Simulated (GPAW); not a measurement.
**Geometry or basis: what sets the conductance of a Pt chain with CO on top of one atom**

Aim: the conductance of a Pt chain with CO on top of one atom after relaxation, and whether geometry, basis or functional moves it most.

Method: GPAW LCAO, PAW setups; relaxation of the junction within the symmetry of its start, lead ends held, in the first sound run; inputs show where later runs differ, in GPAW 26.7.0.

This is a report of a sequence of runs, with most program output left out.

### Step 1. The starting structure

The cell holds 19 atoms: 17 Pt, 1 C and 1 O. Its edges and angles: a = 9.000 Å, b = 9.000 Å, c = 40.800 Å, α = 90.0°, β = 90.0°, γ = 90.0°. Regions: left lead, 8 atoms (8 Pt); channel, 3 atoms (1 Pt, 1 C and 1 O); right lead, 8 atoms (8 Pt). Vacuum lies along a and b. The structure is stacked along c, and the current runs across the ab planes.

### Step 2. Relaxation

Transmission follows bond lengths closely, so the atoms between the held lead ends are relaxed first, within whatever symmetry the start has.

run.py

```python
import json
from ase import Atoms
from ase.constraints import FixAtoms
from ase.optimize import BFGS
from gpaw import GPAW, FermiDirac

device = Atoms(
    ['Pt', 'Pt', 'Pt', 'Pt', 'Pt', 'Pt', 'Pt', 'Pt', 'Pt', 'C', 'O', 'Pt', 'Pt', 'Pt', 'Pt', 'Pt', 'Pt', 'Pt', 'Pt'],
    positions=[
        [4.50000, 4.50000, 1.20000],
        [4.50000, 4.50000, 3.60000],
        [4.50000, 4.50000, 6.00000],
        [4.50000, 4.50000, 8.40000],
        [4.50000, 4.50000, 10.80000],
        [4.50000, 4.50000, 13.20000],
        [4.50000, 4.50000, 15.60000],
        [4.50000, 4.50000, 18.00000],
        [4.50000, 4.50000, 20.40000],
        [6.21570, 4.50000, 20.40000],
        [7.37570, 4.50000, 20.40000],
        [4.50000, 4.50000, 22.80000],
        [4.50000, 4.50000, 25.20000],
        [4.50000, 4.50000, 27.60000],
        [4.50000, 4.50000, 30.00000],
        [4.50000, 4.50000, 32.40000],
        [4.50000, 4.50000, 34.80000],
        [4.50000, 4.50000, 37.20000],
        [4.50000, 4.50000, 39.60000]],
    cell=[[9.0, 0.0, 0.0], [0.0, 9.0, 0.0], [0.0, 0.0, 40.8]],
    pbc=True)

device.set_constraint(FixAtoms([0, 1, 2, 3, 4, 5, 6, 12, 13, 14, 15, 16, 17, 18]))
device.calc = GPAW(mode='lcao', basis='dzp', xc='PBE', h=0.18,
                   kpts={'size': (1, 1, 2), 'gamma': True},
                   symmetry={'tolerance': 1e-3, 'extra_ids': [1, 1, 1, 1, 1, 1, 1, 0, 0, 0, 0, 0, 1, 1, 1, 1, 1, 1, 1]},
                   occupations=FermiDirac(0.1), maxiter=250,
                   mixer=dict(beta=0.1, nmaxold=8, weight=100.0),
                   convergence=dict(density=0.0001), txt='relax.txt')
path = []
opt = BFGS(device, maxstep=0.15)
opt.attach(lambda: path.append((device.get_potential_energy(), device.positions.tolist(), device.get_forces().tolist())))
relaxed = bool(opt.run(fmax=0.05, steps=50))
json.dump(dict(relaxed=relaxed, path=path, positions=device.positions.tolist(), moments=device.get_magnetic_moments().tolist(),
               forces=device.get_forces(apply_constraint=False).tolist()), open('result.json', 'w'))
```

Command:

```sh
> OMP_NUM_THREADS=1 OPENBLAS_NUM_THREADS=1 python run.py
```

Elapsed: 13 min, on 1 thread of Arm Neoverse V2, shared host; peak memory 2.1 GiB.

The steps of the relaxation:

| step | energy less that of the first step (eV) | largest force (eV/Å) |
| --- | --- | --- |
| 1 | 0.0000 | 3.6301 |
| 2 | -0.2127 | 2.9353 |
| 3 | -0.1796 | 3.9807 |
| 4 | -0.2775 | 0.5221 |
| 5 | -0.2803 | 0.1151 |
| 6 | -0.2809 | 0.1681 |
| 7 | -0.2810 | 0.0518 |
| 8 | -0.2810 | 0.0361 |

The atoms that moved most (Å):

| atom | dx | dy | dz | length |
| --- | --- | --- | --- | --- |
| Pt9 | -0.066 | 0.000 | 0.000 | 0.066 |
| Pt12 | -0.001 | 0.000 | 0.056 | 0.056 |
| Pt8 | -0.001 | 0.000 | -0.056 | 0.056 |
| O11 | 0.042 | 0.000 | 0.000 | 0.042 |
| C10 | 0.031 | 0.000 | 0.000 | 0.031 |

The relaxed structure:

```cif
data_structure
_symmetry_space_group_name_H-M 'P 1'
_symmetry_Int_Tables_number 1
_cell_length_a 9.0000
_cell_length_b 9.0000
_cell_length_c 40.8000
_cell_angle_alpha 90.000
_cell_angle_beta 90.000
_cell_angle_gamma 90.000
_cell_volume 3304.80
loop_
_atom_site_label
_atom_site_type_symbol
_atom_site_fract_x
_atom_site_fract_y
_atom_site_fract_z
_atom_site_occupancy
Pt1 Pt 0.50000 0.50000 0.02941 1
Pt2 Pt 0.50000 0.50000 0.08824 1
Pt3 Pt 0.50000 0.50000 0.14706 1
Pt4 Pt 0.50000 0.50000 0.20588 1
Pt5 Pt 0.50000 0.50000 0.26471 1
Pt6 Pt 0.50000 0.50000 0.32353 1
Pt7 Pt 0.50000 0.50000 0.38235 1
Pt8 Pt 0.49993 0.50000 0.43980 1
Pt9 Pt 0.49268 0.50000 0.50000 1
C10 C 0.69413 0.50000 0.50000 1
O11 O 0.82418 0.50000 0.50000 1
Pt12 Pt 0.49993 0.50000 0.56020 1
Pt13 Pt 0.50000 0.50000 0.61765 1
Pt14 Pt 0.50000 0.50000 0.67647 1
Pt15 Pt 0.50000 0.50000 0.73529 1
Pt16 Pt 0.50000 0.50000 0.79412 1
Pt17 Pt 0.50000 0.50000 0.85294 1
Pt18 Pt 0.50000 0.50000 0.91176 1
Pt19 Pt 0.50000 0.50000 0.97059 1
```

The relaxation lowered the energy of the cell by 0.281 eV (energies extrapolated to zero smearing; the optimiser's log prints free energies). The largest force left on a free atom is 0.036 eV/Å.

### Step 3. GPAW, dzp

Localised orbitals split the wire into layers that couple to their neighbours alone, which is what the Green's function method needs; double zeta with polarisation is the usual level for numbers.

This step: GPAW LCAO, PAW setups; Landauer transmission from Green's functions with principal layers (ASE), zero bias (GPAW 26.7.0).

run.py

```python
import json
import numpy as np
from ase import Atoms
from ase.transport.calculators import TransportCalculator
from gpaw import GPAW, FermiDirac
from gpaw.lcao.tools import get_lcao_hamiltonian
from scipy.linalg import eigh

# The junction with lead layers at both ends, along the third cell vector
device = Atoms(
    ['Pt', 'Pt', 'Pt', 'Pt', 'Pt', 'Pt', 'Pt', 'Pt', 'Pt', 'C', 'O', 'Pt', 'Pt', 'Pt', 'Pt', 'Pt', 'Pt', 'Pt', 'Pt'],
    positions=[
        [4.50000, 4.50000, 1.20000],
        [4.50000, 4.50000, 3.60000],
        [4.50000, 4.50000, 6.00000],
        [4.50000, 4.50000, 8.40000],
        [4.50000, 4.50000, 10.80000],
        [4.50000, 4.50000, 13.20000],
        [4.50000, 4.50000, 15.60000],
        [4.49936, 4.50000, 17.94396],
        [4.43414, 4.50000, 20.40000],
        [6.24715, 4.50000, 20.40000],
        [7.41758, 4.50000, 20.40000],
        [4.49936, 4.50000, 22.85604],
        [4.50000, 4.50000, 25.20000],
        [4.50000, 4.50000, 27.60000],
        [4.50000, 4.50000, 30.00000],
        [4.50000, 4.50000, 32.40000],
        [4.50000, 4.50000, 34.80000],
        [4.50000, 4.50000, 37.20000],
        [4.50000, 4.50000, 39.60000]],
    cell=[[9.0, 0.0, 0.0], [0.0, 9.0, 0.0], [0.0, 0.0, 40.8]],
    pbc=True)

# One principal layer of the lead: the first 5 atoms of the device
lead = Atoms(
    ['Pt', 'Pt', 'Pt', 'Pt', 'Pt'],
    positions=[
        [4.50000, 4.50000, 1.20000],
        [4.50000, 4.50000, 3.60000],
        [4.50000, 4.50000, 6.00000],
        [4.50000, 4.50000, 8.40000],
        [4.50000, 4.50000, 10.80000]],
    cell=[[9.0, 0.0, 0.0], [0.0, 9.0, 0.0], [0.0, 0.0, 12.0]],
    pbc=True)

settings = dict(mode='lcao', basis='dzp', xc='PBE', h=0.18,
                occupations=FermiDirac(0.1), maxiter=250,
                mixer=dict(beta=0.1, nmaxold=8, weight=100.0),
                convergence=dict(density=0.0001))
energies = np.arange(-2, 2 + 1e-9, 0.025)
eta = 0.0001
n1, n2 = 1, 1
# k and -k transmit alike, so half of the mesh across the current serves
mesh = [(i, j) for i in range(n1) for j in range(n2) if (i, j) <= (-i % n1, -j % n2)]
weights = np.array([1 if (i, j) == (-i % n1, -j % n2) else 2 for i, j in mesh]) / (n1 * n2)


def ground_state(atoms, size, txt):
    atoms.calc = GPAW(kpts={'size': size, 'gamma': True}, symmetry={'tolerance': 1e-3}, txt=txt, **settings)
    atoms.get_potential_energy()
    return atoms.calc.get_fermi_level()


def blocks(atoms, fermi, points, nz, cells):
    """H - E_F S and S between cell 0 and the cells above it, at each point across the current."""
    kz = np.arange(nz) / nz
    calc = atoms.calc.fixed_density(kpts=[(*k, z) for k in points for z in kz], symmetry='off', txt=None)
    H, S = get_lcao_hamiltonian(calc)
    H = (H - fermi * S).reshape(len(H), len(points), nz, *S.shape[1:])
    S = S.reshape(H.shape[1:])
    phases = [np.exp(-2j * np.pi * kz * R) / nz for R in cells]
    return [(np.einsum('skzij,z->ksij', H, p), np.einsum('kzij,z->kij', S, p)) for p in phases]


def pair(a, b):
    return np.block([[a, b], [b.T.conj(), a]])


def count_channels(h, s, cells, nk=240):
    """Half the number of times that the lead's bands cross each energy, unfolded to its shortest repeat."""
    b = len(h) // cells
    bands = []
    for k in (np.arange(nk + 1) + 0.5) / nk:
        hk, sk = h[:b, :b].copy(), s[:b, :b].copy()
        for R in range(1, cells):
            phase, block = np.exp(2j * np.pi * k * R), slice(R * b, (R + 1) * b)
            hk += h[:b, block] * phase + (h[:b, block] * phase).T.conj()
            sk += s[:b, block] * phase + (s[:b, block] * phase).T.conj()
        w, u = eigh(sk)
        x = u[:, w > 1e-5] / w[w > 1e-5]**0.5  # drop near-dependent combinations
        bands.append(np.r_[eigh(x.T.conj() @ hk @ x, eigvals_only=True), [1e9] * (w <= 1e-5).sum()])
    below = np.array(bands)[:, :, None] < energies
    return (below[1:] != below[:-1]).sum((0, 1)) / 2


fermi_lead = ground_state(lead, (1, 1, 10), 'lead.txt')
fermi_device = ground_state(device, (1, 1, 2), 'device.txt')
T, channels, eigen, tail, misfit, shifts = [], [], [], 0.0, 0.0, []
for first in range(0, len(mesh), 307):
    points = [(i / n1, j / n2) for i, j in mesh[first:first + 307]]
    (H0k, S0k), (H1k, S1k), (H2k, _) = blocks(lead, fermi_lead, points, 5, range(3))
    [(Hk, Sk)] = blocks(device, fermi_device, points, 2, [0])
    tail = max(tail, abs(H2k).max())
    for H0, S0, H1, S1, H, S in zip(H0k, S0k, H1k, S1k, Hk, Sk):
        n = len(S0)
        # Shift the lead onto the potential of the device's first layer
        shift = ((H[:, 0, 0] - H0[:, 0, 0]) / S0[0, 0]).real.mean()
        shifts.append(shift)
        misfit = max(misfit, abs(H[:, :n, :n] - H0 - shift * S0).max())
        Tk, Ck, Ek = [], [], []
        for s in range(len(H)):
            t = s % len(H0)  # a lead without moments serves both spins
            h1, s1 = pair(H0[t] + shift * S0, H1[t] + shift * S1), pair(S0, S1)
            leads = dict(h1=h1, s1=s1, energies=energies, eta=eta, eta1=eta, eta2=eta)
            calc = TransportCalculator(h=H[s], s=S, eigenchannels=3, **leads)
            Tk.append(calc.get_transmission())
            Ek.append(np.sort(calc.eigenchannels_ne, axis=0)[::-1])
            Ck.append(count_channels(h1, s1, 10))
        T.append(Tk)
        channels.append(Ck)
        eigen.append(Ek)
T, channels = np.array(T), np.array(channels)
mean, open_channels = np.einsum('kse,k->se', T, weights), np.einsum('kse,k->se', channels, weights)

print(f'basis functions: device {len(S)}, principal layer {n}')
print(f'Fermi level: lead {fermi_lead:.4f} eV, device {fermi_device:.4f} eV; lead shifted by {np.mean(shifts):.4f} eV')
print(f'largest coupling past the next layer {tail:.2e} eV, largest misfit of the first layer {misfit:.3f} eV')
print('  E-E_F (eV)   ' + 'T (one spin)  channels')
for e, t, c in zip(energies, mean.T, open_channels.T):
    print(f'{e:10.3f}  ', *[f'{x:11.4e}' for x in t], *[f'{x:9.4f}' for x in c])

kT = 8.617333e-5 * 300
fine = np.linspace(energies[0], energies[-1], 4001)
both = np.exp(np.interp(fine, energies, np.log(np.maximum(mean.sum(0) * 2 / len(mean), 1e-30))))
fermi = lambda mu: 1 / (1 + np.exp(np.clip((fine - mu) / kT, -200, 200)))
slope = fermi(0) * (1 - fermi(0)) / kT
G = np.trapezoid(both * slope, fine) / 2
seebeck = -np.trapezoid(both * slope * fine, fine) / (2 * G * 300) * 1e6
print(f'conductance at 300 K: {G:.5g} G0 a cell; thermopower {seebeck:.4g} uV/K')
bias = [0.1, 0.2, 0.5, 1.0, 1.5, 2.0]
current = [38.74 * np.trapezoid(both * (fermi(V / 2) - fermi(-V / 2)), fine) for V in bias]
for V, I in zip(bias, current):
    print(f'current from the zero-bias T(E) at {V} V: {I:.5g} uA')
zero = abs(energies).argmin()
json.dump(dict(energies=energies.tolist(), T=mean.tolist(), channels=open_channels.tolist(), G=G, seebeck=seebeck,
               bias=bias, current=current, tail=tail, misfit=misfit, shift=np.mean(shifts), n_device=len(S), n_lead=n,
               fermi=[fermi_lead, fermi_device], energy=device.get_potential_energy(),
               moments=device.get_magnetic_moments().tolist(), mesh=mesh, weights=weights.tolist(),
               T_k=T[:, :, zero].tolist(), eigen=np.array(eigen[0]).tolist()), open('result.json', 'w'))
```

Elapsed: 4.3 min, on 1 thread; peak memory 2.3 GiB.

Numbers from this step:

```yaml
conductance: 2.832 G₀
largest_coupling_past_the_next_principal_layer: 8.09e-6 eV
largest_misfit_of_the_first_principal_layer: 0.04346 eV
shift_that_aligns_the_lead: -0.002493 eV
basis_functions_of_the_junction: 485
basis_functions_of_a_principal_layer: 135
transmission_at_the_fermi_level_one_spin: 2.839
```

One spin. The transmission, zone mean by energy, zero at the Fermi level:

| energy (eV) | transmission, zone mean |
| --- | --- |
| -2.000 | 1.92 |
| -1.800 | 1.95 |
| -1.600 | 1.99 |
| -1.575 | 2.75 |
| -1.400 | 2.16 |
| -1.200 | 2.27 |
| -1.000 | 2.35 |
| -0.800 | 2.46 |
| -0.600 | 2.58 |
| -0.400 | 2.95 |
| -0.375 | 3.00 |
| -0.200 | 2.79 |
| 0.000 | 2.84 |
| 0.200 | 2.69 |
| 0.400 | 2.44 |
| 0.600 | 2.09 |
| 0.800 | 0.960 |
| 1.000 | 0.835 |
| 1.200 | 0.116 |
| 1.400 | 0.338 |
| 1.600 | 0.577 |
| 1.800 | 0.609 |
| 2.000 | 0.562 |

Not self-consistent under bias; the bias window is split evenly. The current through one cell, from the zero-bias transmission by bias:

| bias (V) | current through one cell, from the zero-bias transmission (μA) |
| --- | --- |
| 0.100 | 21.9 |
| 0.200 | 43.7 |
| 0.500 | 108 |
| 1.000 | 210 |
| 1.500 | 296 |
| 2.000 | 361 |

Table of transmission of the three most open eigenchannels by energy, zero at the Fermi level:

| energy (eV) | channel 1 | channel 2 | channel 3 |
| --- | --- | --- | --- |
| -2.000 | 0.898 | 0.655 | 0.364 |
| -1.800 | 0.886 | 0.651 | 0.416 |
| -1.600 | 0.868 | 0.652 | 0.467 |
| -1.400 | 0.930 | 0.651 | 0.478 |
| -1.200 | 0.938 | 0.675 | 0.527 |
| -1.000 | 0.946 | 0.706 | 0.582 |
| -0.800 | 0.950 | 0.742 | 0.635 |
| -0.600 | 0.954 | 0.779 | 0.689 |
| -0.400 | 0.960 | 0.831 | 0.740 |
| -0.200 | 0.965 | 0.874 | 0.786 |
| 0.000 | 0.977 | 0.907 | 0.796 |
| 0.200 | 0.972 | 0.905 | 0.751 |
| 0.400 | 0.936 | 0.856 | 0.643 |
| 0.600 | 0.938 | 0.719 | 0.437 |
| 0.800 | 0.960 | 9.7e-7 | 4.6e-10 |
| 1.000 | 0.835 | 9.9e-7 | 1.4e-12 |
| 1.200 | 0.116 | 1.0e-6 | 0 |
| 1.400 | 0.338 | 1.0e-6 | 0 |
| 1.600 | 0.577 | 1.0e-6 | 0 |
| 1.800 | 0.609 | 1.1e-6 | 0 |
| 2.000 | 0.562 | 1.1e-6 | 0 |

Couplings past the next layer reach 8.1e-6 eV, small enough to drop; the matrix elements of the cell's first layer differ from the bulk lead's by up to 0.043 eV. That layer keeps its own values in the calculation, and only beyond it is the lead taken as perfect. The Fermi levels of lead and junction count from different zeros of potential, one for each periodic cell; with both set to zero, the small remaining shift is what aligns them. Without spin-orbit coupling, which is large for these atoms, channel counts and T are those of the scalar-relativistic bands. By hand: G = 2.832 × 77.48 μS = 219 μS, a resistance of 4.56 kΩ; at 0.1 V a linear junction would pass 21.9 μA, and the integral over the bias window gives 21.9 μA.

### Step 4. Single-zeta polarised basis

The second zeta is dropped, the polarisation orbitals stay.

run.py: that of step 3 with these lines changed.

```diff
@@ -46,3 +46,3 @@
 
-settings = dict(mode='lcao', basis='dzp', xc='PBE', h=0.18,
+settings = dict(mode='lcao', basis='szp(dzp)', xc='PBE', h=0.18,
                 occupations=FermiDirac(0.1), maxiter=250,
```

Elapsed: 2.6 min, on 1 thread; peak memory 2.2 GiB.

Numbers from this step:

```yaml
conductance: 2.779 G₀
largest_coupling_past_the_next_principal_layer: 8.13e-6 eV
largest_misfit_of_the_first_principal_layer: 0.04323 eV
shift_that_aligns_the_lead: -0.001073 eV
basis_functions_of_the_junction: 273
basis_functions_of_a_principal_layer: 75
transmission_at_the_fermi_level_one_spin: 2.787
```

One spin. Table of transmission, zone mean by energy, zero at the Fermi level:

energy (eV), transmission, zone mean and a bar:
```
   -2.000       1.75 #################
   -1.800       1.79 #################
   -1.600       1.83 #################
   -1.450       2.49 ########################
   -1.400       2.06 ####################
   -1.200       2.10 ####################
   -1.000       2.20 #####################
   -0.800       2.33 ######################
   -0.600       2.46 ########################
   -0.400       3.01 #############################
   -0.375       3.14 ##############################
   -0.200       2.72 ##########################
    0.000       2.79 ###########################
    0.200       2.62 #########################
    0.400       2.29 ######################
    0.600       1.79 #################
    0.800       0.90 #########
    1.000       0.62 ######
    1.200       0.00 
    1.400       0.26 ##
    1.600       0.40 ####
    1.650       0.41 ####
    1.800       0.38 ####
    2.000       0.27 ###
```

Not self-consistent under bias; the bias window is split evenly. Current through one cell, from the zero-bias transmission against bias:

| bias (V) | current through one cell, from the zero-bias transmission (μA) |
| --- | --- |
| 0.100 | 21.5 |
| 0.200 | 42.9 |
| 0.500 | 105 |
| 1.000 | 205 |
| 1.500 | 282 |
| 2.000 | 342 |

Transmission of the three most open eigenchannels against energy, zero at the Fermi level:

| energy (eV) | channel 1 | channel 2 | channel 3 |
| --- | --- | --- | --- |
| -2.000 | 0.873 | 0.568 | 0.305 |
| -1.900 | 0.867 | 0.570 | 0.331 |
| -1.800 | 0.862 | 0.574 | 0.354 |
| -1.700 | 0.855 | 0.577 | 0.376 |
| -1.600 | 0.847 | 0.580 | 0.399 |
| -1.500 | 0.839 | 0.584 | 0.428 |
| -1.400 | 0.928 | 0.590 | 0.432 |
| -1.300 | 0.917 | 0.599 | 0.454 |
| -1.200 | 0.922 | 0.614 | 0.478 |
| -1.100 | 0.926 | 0.631 | 0.506 |
| -1.000 | 0.930 | 0.650 | 0.536 |
| -0.900 | 0.933 | 0.672 | 0.566 |
| -0.800 | 0.935 | 0.694 | 0.595 |
| -0.700 | 0.936 | 0.717 | 0.625 |
| -0.600 | 0.939 | 0.740 | 0.654 |
| -0.500 | 0.944 | 0.767 | 0.683 |
| -0.400 | 0.948 | 0.801 | 0.712 |
| -0.300 | 0.941 | 0.827 | 0.745 |
| -0.200 | 0.953 | 0.851 | 0.760 |
| -0.100 | 0.962 | 0.874 | 0.769 |
| 0.000 | 0.969 | 0.889 | 0.765 |
| 0.100 | 0.969 | 0.892 | 0.746 |
| 0.200 | 0.962 | 0.881 | 0.709 |
| 0.300 | 0.952 | 0.854 | 0.652 |
| 0.400 | 0.906 | 0.808 | 0.578 |
| 0.500 | 0.903 | 0.733 | 0.477 |
| 0.600 | 0.919 | 0.563 | 0.308 |
| 0.700 | 0.947 | 4.0e-7 | 3.6e-8 |
| 0.800 | 0.901 | 4.1e-7 | 4.4e-11 |
| 0.900 | 0.812 | 4.1e-7 | 2.4e-12 |
| 1.000 | 0.618 | 4.1e-7 | 0 |
| 1.100 | 0.260 | 4.1e-7 | 0 |
| 1.200 | 0.00358 | 4.2e-7 | 2.8e-12 |
| 1.300 | 0.0989 | 4.2e-7 | 0 |
| 1.400 | 0.261 | 4.2e-7 | 0 |
| 1.500 | 0.359 | 4.2e-7 | 0 |
| 1.600 | 0.401 | 4.3e-7 | 0 |
| 1.700 | 0.404 | 4.3e-7 | 0 |
| 1.800 | 0.378 | 4.3e-7 | 0 |
| 1.900 | 0.331 | 4.3e-7 | 0 |
| 2.000 | 0.268 | 4.4e-7 | 0 |

The conductance, 2.78 G₀, lies 1.9 % below that of the dzp run.

### Step 5. Minimal basis

The minimal basis is the cheapest rung: no second zeta and no polarisation.

run.py: that of step 4 with these lines changed.

```diff
@@ -46,3 +46,3 @@
 
-settings = dict(mode='lcao', basis='szp(dzp)', xc='PBE', h=0.18,
+settings = dict(mode='lcao', basis='sz(dzp)', xc='PBE', h=0.18,
                 occupations=FermiDirac(0.1), maxiter=250,
```

The job ended after 2.1 min (1 thread; peak memory 2.2 GiB).

Numbers from this step:

```
conductance                                             : 2.741 G₀
largest coupling past the next principal layer          : 8.11e-6 eV
largest misfit of the first principal layer             : 0.01485 eV
shift that aligns the lead                              : 3.73e-5 eV
basis functions of the junction                         : 212
basis functions of a principal layer                    : 60
transmission at the Fermi level (one spin)              : 2.750
open channels of the lead at the Fermi level (one spin) : 4
```

The conductance, 2.74 G₀, lies 3.2 % below that of the dzp run.

(Part 1 of 2 ends here.)

[Logs are printed without paths, hosts, clocks, repeated set-up lines and the standing remarks that a program may print on its own settings, such as how far it seeks lower states.]

[Hosts, paths, dates, database ids (printed as entryN), source tags and the programs' standing remarks are cut or masked in the printed files.]
